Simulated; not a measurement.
# λ, α²F and ρ(T) of ZnPdW in the AlB2 type

Question: is the lattice of ZnPdW in the AlB2 type stable, and if so, what are its coupling constant and resistivity?

Program: an electronic-structure code. Level of theory: DFT PBEsol, scalar-relativistic, plane waves, PAW; PAW set soft_1. Results are calculated unless marked as measured.

The structure was built from a prototype and need not be the compound's stable phase.

## (1) The starting structure

It takes space group P-6m2 (No. 187, hexagonal). The conventional cell has a = 3.688 Å, b = 3.688 Å, c = 3.873 Å, α = 90.00°, β = 90.00°, γ = 120.00°. W has 6 Pd at 2.88 Å and 6 Zn at 2.88 Å nearest. Nearest to Zn lie 3 Pd at 2.13 Å and 6 W at 2.88 Å. Nearest to Pd lie 3 Zn at 2.13 Å and 6 W at 2.88 Å. Farther neighbours are not listed.

## (2) Rough relaxation

The start is far from rest, so a relaxation with loose thresholds does the first part.

input.yaml reads:

```yaml
crystal:
  lattice:
    - [3.68816, 0.0, 0.0]
    - [-1.84408, 3.19404, 0.0]
    - [0.0, 0.0, 3.87256]
  atoms:
    - { symbol: W, position: [0.0, 0.0, 0.0] }
    - { symbol: Zn, position: [0.33333333, 0.66666667, 0.5] }
    - { symbol: Pd, position: [0.66666667, 0.33333333, 0.5] }
kpoints:
  mp_grid: { grid: [6, 6, 6] }
hamiltonian:
  xc: pbesol
  pseudopotentials: { kind: paw, paw: { folder: soft_1 }, xc_functional: pbe }
scf:
  occupations: { method: gaussian, width: 0.1 }
output:
  forces: true
  stress: true
  eigenvalues: true
relax:
  adjacent_minimum: "off"
  f_tol: 0.05
  max_steps: 80
  cell: { stress_tol: 0.5 }
```

Launch:

```sh
dft run input.yaml --threads 4 --pin off --max-ram 12288MiB --backend cpu --events-out ev --progress --plain --runs-dir out
```

Numbers of over 12 decimals in the logs are rounded to 6 here.

Output:

```text
The last accepted step is kept in <dir> (removed where the run ends without a failure and the disk answers)
Engine: dft, aarch64-unknown-linux-gnu
Pseudopotentials: kind: paw
Pseudopotential: W, paw, valence charge 14, recommended cutoff 420 eV (normal), soft_1/W.paw
Pseudopotential: Zn, paw, valence charge 12, recommended cutoff 420 eV (normal), soft_1/Zn.paw
Pseudopotential: Pd, paw, valence charge 18, recommended cutoff 420 eV (normal), soft_1/Pd.paw
Functional definition: PBEsol
  exchange = pbesol_x
  correlation = pbesol_c
Crystal: 3 atoms, lattice volume = 45.619 Å³
Basis set: ecut = 420 eV, 877 PW (Γ), exchange–correlation on 50×50×54 points (8 copies of the dense FFT grid, shifted against one another)
Bands: 27, of which v1, the nominal top of the filled ones, is band 22 counted from 1 (21 counted from 0)
Symmetry: 12 space group operations
Space group: P-6m2 (ITA 187), of the structure as read, at distance tolerance 3.6e-5 Å
k-points: 28 of 216 (time reversal used)
Non-local potential: W, projectors of the file, l = 0: 3, l = 1: 2, l = 2: 2, l = 3: 1
Non-local potential: Zn, projectors of the file, l = 0: 2, l = 1: 2, l = 2: 3, l = 3: 1
Non-local potential: Pd, projectors of the file, l = 0: 2, l = 1: 2, l = 2: 2, l = 3: 1
PAW form: soft (Blöchl's): semilocal exchange-correlation on the pseudo side does not see the compensation charge
PAW frozen core: W, regenerated for the run's functional, and the local potential with it (the file was generated under x = pbe(κ = 0.804, μ = 0.219515), c = pbe(β = 0.066725))
PAW frozen core: Zn, regenerated for the run's functional, and the local potential with it (the file was generated under x = pbe(κ = 0.804, μ = 0.219515), c = pbe(β = 0.066725))
PAW frozen core: Pd, regenerated for the run's functional, and the local potential with it (the file was generated under x = pbe(κ = 0.804, μ = 0.219515), c = pbe(β = 0.066725))
PAW one-centre angular grid: W, 590 points (default); XC on 64 Gauss nodes
PAW one-centre angular grid: Zn, 590 points (default); XC on 64 Gauss nodes
PAW one-centre angular grid: Pd, 590 points (default); XC on 64 Gauss nodes
Initial density: superposition of atomic densities (chi_scale 0.1, normalization cell, long waves kept (reshape's long-wave potential 0.00 eV rms))
Initial wavefunctions: pseudopotential atomic-orbital guess
Functional: x = pbesol(κ = 0.804, μ = 0.123457), c = pbesol(β = 0.046)
SCF iter   1: F=—  HF=-20445.147090 eV  |F-HF|=—  |Δ(HF+E_count)|=         —  Δρ=2.01e-1  dr2=2.48e1  ethr=3.10e-3  ⟨swp⟩=4.9  Hψ=3183  notcnv=0
preconditioner: auto → Kerker (q_TF=auto, 2.712 Å⁻¹)  [metal: Δε(μ)=0.032 eV  Ē_g=8.408 eV  σ=0.100 eV  W_gap=0.18  n_scr=20 (ndim 8)  ℏωp=29.1 eV  f_vac=0.000  D(μ)=5.20/eV (n_scr^D=70)]
SCF iter   2: F=—  HF=-20442.067395 eV  |F-HF|=—  |Δ(HF+E_count)|=    3.08e0  Δρ=8.76e-2  dr2=5.30e0  ethr=3.10e-3  ⟨swp⟩=2.8  Hψ=1712  notcnv=0  defer=8
SCF iter   3: F=—  HF=-20441.211567 eV  |F-HF|=—  |Δ(HF+E_count)|=   8.56e-1  Δρ=2.46e-2  dr2=4.02e-1  ethr=3.10e-3  ⟨swp⟩=2.0  Hψ=1440  notcnv=0  defer=8
SCF iter   4: F=—  HF=-20441.132538 eV  |F-HF|=—  |Δ(HF+E_count)|=   7.90e-2  Δρ=1.51e-2  dr2=1.31e-1  ethr=9.13e-4  ⟨swp⟩=2.0  Hψ=1390  notcnv=0  defer=10
SCF iter   5: F=—  HF=-20441.112373 eV  |F-HF|=—  |Δ(HF+E_count)|=   2.02e-2  Δρ=2.82e-3  dr2=4.42e-3  ethr=2.97e-4  ⟨swp⟩=2.0  Hψ=1407  notcnv=0  defer=10
SCF iter   6: F=—  HF=-20441.110787 eV  |F-HF|=—  |Δ(HF+E_count)|=   1.59e-3  Δρ=9.00e-4  dr2=5.58e-4  ethr=1.01e-5  ⟨swp⟩=2.0  Hψ=1098  notcnv=0  defer=10
SCF iter   7: F=—  HF=-20441.110832 eV  |F-HF|=—  |Δ(HF+E_count)|=   4.42e-5  Δρ=5.42e-4  dr2=1.27e-4  ethr=1.27e-6  ⟨swp⟩=2.0  Hψ=1064  notcnv=0  defer=10
SCF iter   8: F=—  HF=-20441.110802 eV  |F-HF|=—  |Δ(HF+E_count)|=   3.01e-5  Δρ=1.13e-4  dr2=4.56e-6  ethr=2.88e-7  ⟨swp⟩=2.1  Hψ=1063  notcnv=0  defer=10
SCF iter   9: F=—  HF=-20441.110799 eV  |F-HF|=—  |Δ(HF+E_count)|=   2.06e-6  Δρ=3.09e-5  dr2=4.92e-7  ethr=1.04e-8  ⟨swp⟩=2.0  Hψ=1111  notcnv=0  defer=10
SCF iter  10: F=-20441.110799 eV  HF=-20441.110799 eV  |F-HF|=3.87e-9  |Δ(HF+E_count)|=   1.10e-7  Δρ=5.76e-6  dr2=1.36e-8  ethr=2.27e-10  ⟨swp⟩=7.1  Hψ=3148  notcnv=0
SCF 1 converged in 10 iterations: F = -20441.110799 eV  dr2 = 1.36e-8
  greatest PAW one-centre occupation: 0.999 electrons in one spin orbital (limit 2), on the Pd atom at site 2 (counted from 0), in its partial waves of l = 0
relax step   1: F+E_penalty+E_count = -20441.11079933 eV  Δ(F+E_penalty+E_count) = +0.000e0 eV  max|allowed force component| = 2.220e-16 eV/Å  Δτ_max = 0.0000 Å  P = +19.976 GPa  Ω = 45.619 Å³  (10 SCF iters, dr2 threshold 1.00e-7 eV, accepted)
Crystal: 3 atoms, lattice volume = 47.560 Å³
Basis set: ecut = 420 eV, 913 PW (Γ), exchange–correlation on 50×50×54 points (8 copies of the dense FFT grid, shifted against one another)
Initial density: handed on by an earlier stage of this run
Initial wavefunctions: those handed on with the density
iter 1 solved again at ethr=6.95e-5 eV; its pass at ethr=3.10e-3 eV (dr2=3.06e-2 eV) is discarded
SCF iter   1: F=—  HF=-20442.124753 eV  |F-HF|=—  |Δ(HF+E_count)|=         —  Δρ=8.92e-3  dr2=3.05e-2  ethr=6.95e-5  ⟨swp⟩=1.0  Hψ=4366  notcnv=0
preconditioner: auto → Kerker (q_TF=auto, 2.693 Å⁻¹)  [metal: Δε(μ)=0.054 eV  Ē_g=7.342 eV  σ=0.100 eV  W_gap=0.30  n_scr=20 (ndim 8)  ℏωp=28.5 eV  f_vac=0.000  D(μ)=3.10/eV (n_scr^D=28)]
SCF iter   2: F=—  HF=-20442.122109 eV  |F-HF|=—  |Δ(HF+E_count)|=   2.64e-3  Δρ=4.37e-3  dr2=8.97e-3  ethr=6.93e-5  ⟨swp⟩=2.0  Hψ=908  notcnv=0
SCF iter   3: F=—  HF=-20442.121140 eV  |F-HF|=—  |Δ(HF+E_count)|=   9.70e-4  Δρ=2.57e-3  dr2=2.87e-3  ethr=2.04e-5  ⟨swp⟩=2.0  Hψ=1092  notcnv=0
SCF iter   4: F=—  HF=-20442.120282 eV  |F-HF|=—  |Δ(HF+E_count)|=   8.57e-4  Δρ=5.89e-4  dr2=1.26e-4  ethr=6.53e-6  ⟨swp⟩=2.0  Hψ=1112  notcnv=0
SCF iter   5: F=—  HF=-20442.120314 eV  |F-HF|=—  |Δ(HF+E_count)|=   3.14e-5  Δρ=2.56e-4  dr2=2.14e-5  ethr=2.86e-7  ⟨swp⟩=2.0  Hψ=1181  notcnv=0
SCF iter   6: F=—  HF=-20442.120308 eV  |F-HF|=—  |Δ(HF+E_count)|=   5.63e-6  Δρ=4.72e-5  dr2=1.05e-6  ethr=4.86e-8  ⟨swp⟩=2.3  Hψ=1194  notcnv=0
SCF iter   7: F=-20442.120308 eV  HF=-20442.120308 eV  |F-HF|=9.84e-8  |Δ(HF+E_count)|=   4.10e-7  Δρ=2.33e-5  dr2=2.37e-7  ethr=6.82e-10  ⟨swp⟩=7.0  Hψ=3729  notcnv=0
SCF 2 converged in 7 iterations: F = -20442.120308 eV  dr2 = 2.37e-7
  greatest PAW one-centre occupation: 0.999 electrons in one spin orbital (limit 2), on the W atom at site 0 (counted from 0), in its partial waves of l = 0
[...]
relax step   5: F+E_penalty+E_count = -20443.89104183 eV  Δ(F+E_penalty+E_count) = -5.914e-1 eV  max|allowed force component| = 2.149e-16 eV/Å  Δτ_max = 0.0000 Å  P = -0.214 GPa  Ω = 44.547 Å³  energy of the carried Pulay correction = +4.626e-4 eV  (7 SCF iters, dr2 threshold 3.00e-7 eV, accepted)
relax step   6: F+E_penalty+E_count = -20444.38315748 eV  Δ(F+E_penalty+E_count) = -4.921e-1 eV  max|allowed force component| = 8.635e-17 eV/Å  Δτ_max = 0.0000 Å  P = +2.237 GPa  Ω = 43.151 Å³  energy of the carried Pulay correction = +1.125e-3 eV  (6 SCF iters, dr2 threshold 3.00e-7 eV, accepted)
relax step   7: F+E_penalty+E_count = -20444.81897166 eV  Δ(F+E_penalty+E_count) = -4.358e-1 eV  max|allowed force component| = 1.095e-16 eV/Å  Δτ_max = 0.0000 Å  P = -0.706 GPa  Ω = 42.780 Å³  energy of the carried Pulay correction = +1.297e-3 eV  (6 SCF iters, dr2 threshold 3.00e-7 eV, accepted)
relax step   8: F+E_penalty+E_count = -20444.84020104 eV  Δ(F+E_penalty+E_count) = -2.123e-2 eV  max|allowed force component| = 1.465e-16 eV/Å  Δτ_max = 0.0000 Å  P = +7.073 GPa  Ω = 41.382 Å³  energy of the carried Pulay correction = +1.988e-3 eV  (6 SCF iters, dr2 threshold 3.00e-7 eV, accepted)
relax step   9: F+E_penalty+E_count = -20444.91148554 eV  Δ(F+E_penalty+E_count) = -7.128e-2 eV  max|allowed force component| = 7.401e-17 eV/Å  Δτ_max = 0.0000 Å  P = -0.848 GPa  Ω = 42.613 Å³  energy of the carried Pulay correction = +1.375e-3 eV  (6 SCF iters, dr2 threshold 3.00e-7 eV, accepted)
relax step  10: F+E_penalty+E_count = -20444.91446532 eV  Δ(F+E_penalty+E_count) = -2.980e-3 eV  max|allowed force component| = 3.084e-16 eV/Å  Δτ_max = 0.0000 Å  P = +0.057 GPa  Ω = 42.443 Å³  energy of the carried Pulay correction = +1.458e-3 eV  (6 SCF iters, dr2 threshold 3.00e-7 eV, accepted)
relax step  11: F+E_penalty+E_count = -20444.91457573 eV  Δ(F+E_penalty+E_count) = -1.104e-4 eV  max|allowed force component| = 8.635e-17 eV/Å  Δτ_max = 0.0000 Å  P = +0.014 GPa  Ω = 42.452 Å³  energy of the carried Pulay correction = +1.453e-3 eV  (6 SCF iters, dr2 threshold 3.00e-7 eV, accepted)
relax step  12: F+E_penalty+E_count = -20444.96061347 eV  Δ(F+E_penalty+E_count) = -4.604e-2 eV  max|allowed force component| = 7.401e-17 eV/Å  Δτ_max = 0.0000 Å  P = +1.915 GPa  Ω = 42.452 Å³  stress off target by 2.84e0 GPa  SCF on the basis re-selected at this cell (its energy is not comparable with the rows above)  (6 SCF iters)
relax step  13: F+E_penalty+E_count = -20444.96453197 eV  Δ(F+E_penalty+E_count) = -3.919e-3 eV  max|allowed force component| = 6.014e-17 eV/Å  Δτ_max = 0.0000 Å  P = +0.281 GPa  Ω = 42.770 Å³  energy of the carried Pulay correction = -1.567e-4 eV  (6 SCF iters, dr2 threshold 3.00e-7 eV, accepted)
iter 1 solved again at ethr=9.56e-7 eV; its pass at ethr=3.10e-3 eV (dr2=4.21e-4 eV) is discarded
SCF iter   1: F=—  HF=-20444.964670 eV  |F-HF|=—  |Δ(HF+E_count)|=         —  Δρ=2.01e-4  dr2=4.07e-7  ethr=9.56e-7  ⟨swp⟩=2.4  Hψ=4990  notcnv=0
eigensolver tolerance schedule: the retry pair's looser diagonalisation over-reported the residual by 1032.59 of it (diagonalisation noise at 0.47 of the residual, at the tolerance the schedule requests for it); recorded, not acted on — ethr = c·dr2/N_el stays at c = 1.0e-1
preconditioner: auto → none  [metal: Δε(μ)=0.092 eV  Ē_g=8.241 eV  σ=0.100 eV  W_gap=0.46  n_scr=8 (ndim 8)  ℏωp=30.0 eV  f_vac=0.000  D(μ)=2.59/eV (n_scr^D=26)]
SCF iter   2: F=—  HF=-20444.964680 eV  |F-HF|=—  |Δ(HF+E_count)|=   9.54e-6  Δρ=1.02e-4  dr2=1.54e-7  ethr=9.25e-10  ⟨swp⟩=2.5  Hψ=1372  notcnv=0
SCF iter   3: F=—  HF=-20444.964681 eV  |F-HF|=—  |Δ(HF+E_count)|=   1.32e-6  Δρ=1.89e-5  dr2=9.73e-8  ethr=3.49e-10  ⟨swp⟩=2.0  Hψ=1141  notcnv=0
iter 4 did not close the SCF: its close was put off for the readings that it lacked (scf_convergence_deferred on its scf_iter line)
SCF iter   4: F=-20444.964681 eV  HF=-20444.964681 eV  |F-HF|=1.74e-9  |Δ(HF+E_count)|=   2.20e-8  Δρ=1.78e-6  dr2=2.22e-9  ethr=2.21e-10  ⟨swp⟩=2.0  Hψ=1038  notcnv=0
iter 5 did not close the SCF: its close was put off for the readings that it lacked (scf_convergence_deferred on its scf_iter line)
SCF iter   5: F=-20444.964681 eV  HF=-20444.964681 eV  |F-HF|=3.53e-10  |Δ(HF+E_count)|=  3.53e-10  Δρ=1.29e-6  dr2=5.73e-10  ethr=5.04e-12  ⟨swp⟩=1.8  Hψ=850  notcnv=0
SCF iter   6: F=-20444.964681 eV  HF=-20444.964681 eV  |F-HF|=3.64e-12  |Δ(HF+E_count)|=  2.55e-11  Δρ=2.01e-7  dr2=8.19e-12  ethr=1.30e-12  ⟨swp⟩=2.4  Hψ=2576  notcnv=0
SCF 14 converged in 6 iterations: F = -20444.964681 eV  dr2 = 8.19e-12
relax step  14: F+E_penalty+E_count = -20444.96468084 eV  Δ(F+E_penalty+E_count) = -1.489e-4 eV  max|allowed force component| = 8.172e-17 eV/Å  Δτ_max = 0.0000 Å  P = +0.279 GPa  Ω = 42.770 Å³  stress off target by 4.25e-1 GPa  SCF on the basis re-selected at this cell (its energy is not comparable with the rows above)  (6 SCF iters)
basis re-selected at this cell: Δ(F+E_penalty+E_count) = -1.489e-4 eV, ΔP = -0.002 GPa vs the last step (what re-selecting the basis moved, of the pressure what is left beyond the Pulay correction that the steps carried, after the strain that the cell walked since its last selection, with what the two solves' SCF thresholds leave and, on support functions, any second-order correction that the steps lacked; it is no m [...]
SCF converged after 6 iterations
Free energy (F): -20444.964681 eV
Harris-Foulkes:  -20444.964681 eV  (|F-HF|=3.64e-12)
Internal energy: -20444.951715 eV  (E = F + TS)
E sigma→0 (E₀):  -20444.958198 eV
Entropy (-TS):   -0.012966 eV (-4.322 meV/atom)
Fermi energy:    19.394708 eV
--- Per-component energies (eV) ---
  E_band       = -147.561006
  E_kinetic    = 1019.916827
  E_local      = -4122.824563  (includes V_loc(G=0)·N_el)
  E_nonlocal   = 1164.722081
  E_hartree    = 1627.461894
  E_xc         = -483.722318
  E_vxc        = -460.432473  (∫ρ·V_xc dr)
  E_paw        = -14052.127302  (= ΣΔE_a)
  E_vpaw       = -1003.866721  (= ΣTr[D̂ρ^β])
  E_aug_tail   = 0.000139  (compensation charges beyond the density's cutoff)
  E_ewald      = -5599.700211
  E_core_change = 1.321739  (= ΣΔE_core)
  E_smearing   = -0.012966  (= −TS)
  E_closure    = -0.000000  (closes the sum)
  Σ components = -20444.964681   (vs F -20444.964681, Δ=0.00e0)
--- Forces (eV/Å), atoms counted from 1 ---
  atom   1  W     -0.00000000     0.00000000     0.00000000
  atom   2  Zn    -0.00000000    -0.00000000     0.00000000
  atom   3  Pd     0.00000000     0.00000000    -0.00000000
  max |Σ_I F_I| component: 3.70e-17 eV/Å
--- Stress (GPa, compression-positive) ---
        0.424938       0.000000      -0.000000
       -0.000000       0.424938       0.000000
       -0.000000       0.000000      -0.013114
  P = ⅓ Tr σ = 0.2789 GPa (2.789 kbar)
--- Band table (eV; the first three rows and the last of 28) ---
  k-point 0: bands = [... 18 lower, 16.8056, 16.8056, 16.8927, 16.8927, 22.1906, 22.1906, 23.0934, 24.5639, ... 1 higher]
  k-point 1: bands = [... 18 lower, 15.7128, 17.2671, 18.0679, 18.0679, 20.6752, 20.6752, 23.3888, 26.3556, ... 1 higher]
  k-point 2: bands = [... 18 lower, 15.8791, 19.0949, 19.0949, 19.8677, 19.8677, 19.9998, 24.2704, 24.3196, ... 1 higher]
  k-point 27: bands = [... 18 lower, 16.1340, 17.5952, 18.5253, 18.9527, 20.3573, 21.5577, 22.7315, 23.1814, ... 1 higher]
--- Relaxed structure (12 steps of the walk, 12 accepted, 2 SCFs on fresh bases) ---
  F+E_penalty+E_count = -20444.96468084 eV   max|allowed force component| = 8.172e-17 eV/Å   (the final SCF, on the basis selected at the relaxed cell)
  cell:  # Å, volume = 42.7698 Å³
    - [4.335836, 7.19064489572238e-17, 0]
    - [-2.167918, 3.754944, 0]
    - [0, 0, 2.627007]
  atoms:
    - { symbol: W, position: [0, 0, 0] }
    - { symbol: Zn, position: [0.333333, 0.666667, 0.5] }
    - { symbol: Pd, position: [0.666667, 0.333333, 0.5] }
```

Elapsed: 21 s, on 4 threads of Arm Neoverse V1, shared host; peak memory 0.4 GiB; 74 s of CPU time.

Step by step:

| step | energy less that of the first step (eV) | largest force component (eV/Å) | pressure (GPa) | volume (Å³) |
| --- | --- | --- | --- | --- |
| 1 | 0.0000 | 0.0000 | 19.98 | 45.62 |
| 2 | -1.0095 | 0.0000 | 2.61 | 47.56 |
| 3 | -1.5925 | 0.0000 | 0.18 | 46.85 |
| 4 | -2.1888 | 0.0000 | -0.42 | 45.73 |
| 5 | -2.7802 | 0.0000 | -0.21 | 44.55 |
| 6 | -3.2724 | 0.0000 | 2.24 | 43.15 |
| 7 | -3.7082 | 0.0000 | -0.71 | 42.78 |
| 8 | -3.7294 | 0.0000 | 7.07 | 41.38 |
| 9 | -3.8007 | 0.0000 | -0.85 | 42.61 |
| 10 | -3.8037 | 0.0000 | 0.06 | 42.44 |
| 11 | -3.8038 | 0.0000 | 0.01 | 42.45 |
| 12* | -3.8498 | 0.0000 | 1.91 | 42.45 |
| 13 | -3.8537 | 0.0000 | 0.28 | 42.77 |
| 14* | -3.8539 | 0.0000 | 0.28 | 42.77 |

Relaxation steps marked * repeat the geometry before them on a plane-wave basis chosen anew for their cell, so energy and pressure can jump there.

Forces are held to the 12 operations that the run works with; a distortion that breaks them can't arise in this run.

| cell as run | before | after | change |
| --- | --- | --- | --- |
| a (Å) | 3.688 | 4.336 | +17.6 % |
| b (Å) | 3.688 | 4.336 | +17.6 % |
| c (Å) | 3.873 | 2.627 | -32.2 % |
| volume (Å³/atom) | 15.21 | 14.26 | -6.2 % |

Final coordinates:

```cif
data_structure
_symmetry_space_group_name_H-M 'P 1'
_symmetry_Int_Tables_number 1
_cell_length_a 4.3358
_cell_length_b 4.3358
_cell_length_c 2.6270
_cell_angle_alpha 90.000
_cell_angle_beta 90.000
_cell_angle_gamma 120.000
_cell_volume 42.77
loop_
_atom_site_label
_atom_site_type_symbol
_atom_site_fract_x
_atom_site_fract_y
_atom_site_fract_z
_atom_site_occupancy
W1 W 0.00000 0.00000 0.00000 1
Zn2 Zn 0.33333 0.66667 0.50000 1
Pd3 Pd 0.66667 0.33333 0.50000 1
```

This step gave:

| Item | Value |
| --- | --- |
| pressure | 0.2789 GPa |
| volume per atom | 14.26 Å³/atom |
| metallic on mesh | yes |
| gap on the k-mesh | 0 eV |

The largest force is now zero by symmetry and the largest stress component 0.42 GPa.

## (3) Relaxing cell and atoms

The structure is brought to rest under this functional.

input.yaml, the sections that differ from step 2:

```yaml
crystal:
  lattice:
    - [4.3358355673, 0.0, 0.0]
    - [-2.1679177836, 3.7549437479, 0.0]
    - [0.0, 0.0, 2.6270065739]
  atoms:
    - { symbol: W, position: [0.0, 0.0, 0.0] }
    - { symbol: Zn, position: [0.3333333333, 0.6666666667, 0.5] }
    - { symbol: Pd, position: [0.6666666667, 0.3333333333, 0.5] }
kpoints:
  mp_grid: { grid: [9, 9, 12] }
relax:
  adjacent_minimum: "off"
  f_tol: 0.005
  max_steps: 80
  cell: { stress_tol: 0.05 }
# hamiltonian, scf, output: as in step 2
```

Output:

```text
[the first part of the log is left out]
  E_paw        = -14052.100690  (= ΣΔE_a)
  E_vpaw       = -1003.819049  (= ΣTr[D̂ρ^β])
  E_aug_tail   = 0.000121  (compensation charges beyond the density's cutoff)
  E_ewald      = -5593.365140
  E_core_change = 1.321739  (= ΣΔE_core)
  E_smearing   = -0.005226  (= −TS)
  E_closure    = -0.000000  (closes the sum)
  Σ components = -20444.930155   (vs F -20444.930155, Δ=0.00e0)
[...]
--- Stress (GPa, compression-positive) ---
        0.003058       0.000000       0.000000
        0.000000       0.003058       0.000000
        0.000000       0.000000      -0.004531
  P = ⅓ Tr σ = 0.0005 GPa (0.005 kbar)
--- Band table (eV; the first three rows and the last of 84) ---
[...]
--- Relaxed structure (4 steps of the walk, 4 accepted, 1 SCFs on fresh bases) ---
[...]
cell:  # Å, volume = 42.9155 Å³
    - [4.328378, -2.881788340500218e-11, 4.129734656587757e-19]
    - [-2.164189, 3.748486, -2.0648673282700633e-19]
    - [2.502133654043194e-19, 0, 2.645047]
  atoms:
    - { symbol: W, position: [0, 0, 0] }
    - { symbol: Zn, position: [0.333333, 0.666667, 0.5] }
    - { symbol: Pd, position: [0.666667, 0.333333, 0.5] }
```

The job ended after 18 s (4 threads; peak memory 0.48 GiB; 69 s of CPU time).

Relaxation path:

| step | energy less that of the first step (eV) | largest force component (eV/Å) | pressure (GPa) | volume (Å³) |
| --- | --- | --- | --- | --- |
| 1 | 0.0000 | 0.0000 | 0.94 | 42.77 |
| 2 | -0.0019 | 0.0000 | -0.98 | 43.10 |
| 3 | -0.0030 | 0.0000 | 0.16 | 42.88 |
| 4 | -0.0030 | 0.0000 | 0.00 | 42.92 |
| 5 | -0.0031 | 0.0000 | 0.00 | 42.92 |

The log counts 1 steps on a newly chosen plane-wave basis, not all of them marked here; energy and pressure can jump at such steps.

| conventional cell, symmetrised | before | after | change |
| --- | --- | --- | --- |
| a (Å) | 4.336 | 4.328 | -0.2 % |
| b (Å) | 4.336 | 4.328 | -0.2 % |
| c (Å) | 2.627 | 2.645 | +0.7 % |
| volume (Å³/atom) | 14.26 | 14.31 | +0.3 % |

Final coordinates:

```xyz
3
Lattice="4.3284 0.0000 0.0000 -2.1642 3.7485 0.0000 0.0000 0.0000 2.6450" Properties=species:S:1:pos:R:3 pbc="T T T"
W     0.0000    0.0000    0.0000
Zn    0.0000    2.4990    1.3225
Pd    2.1642    1.2495    1.3225
```

This step gave:

```
pressure        : 5.28e-4 GPa
volume per atom : 14.31 Å³/atom
```

The largest force is now zero by symmetry and the largest stress component 0.0045 GPa.

(Part 1 of 3 ends here.)

[Logs are printed without paths, hosts, clocks, repeated set-up lines and the standing remarks that a program may print on its own settings, such as how far it seeks lower states.]

[Hosts, paths, dates, database ids (printed as entryN), source tags and the programs' standing remarks are cut or masked in the printed files.]
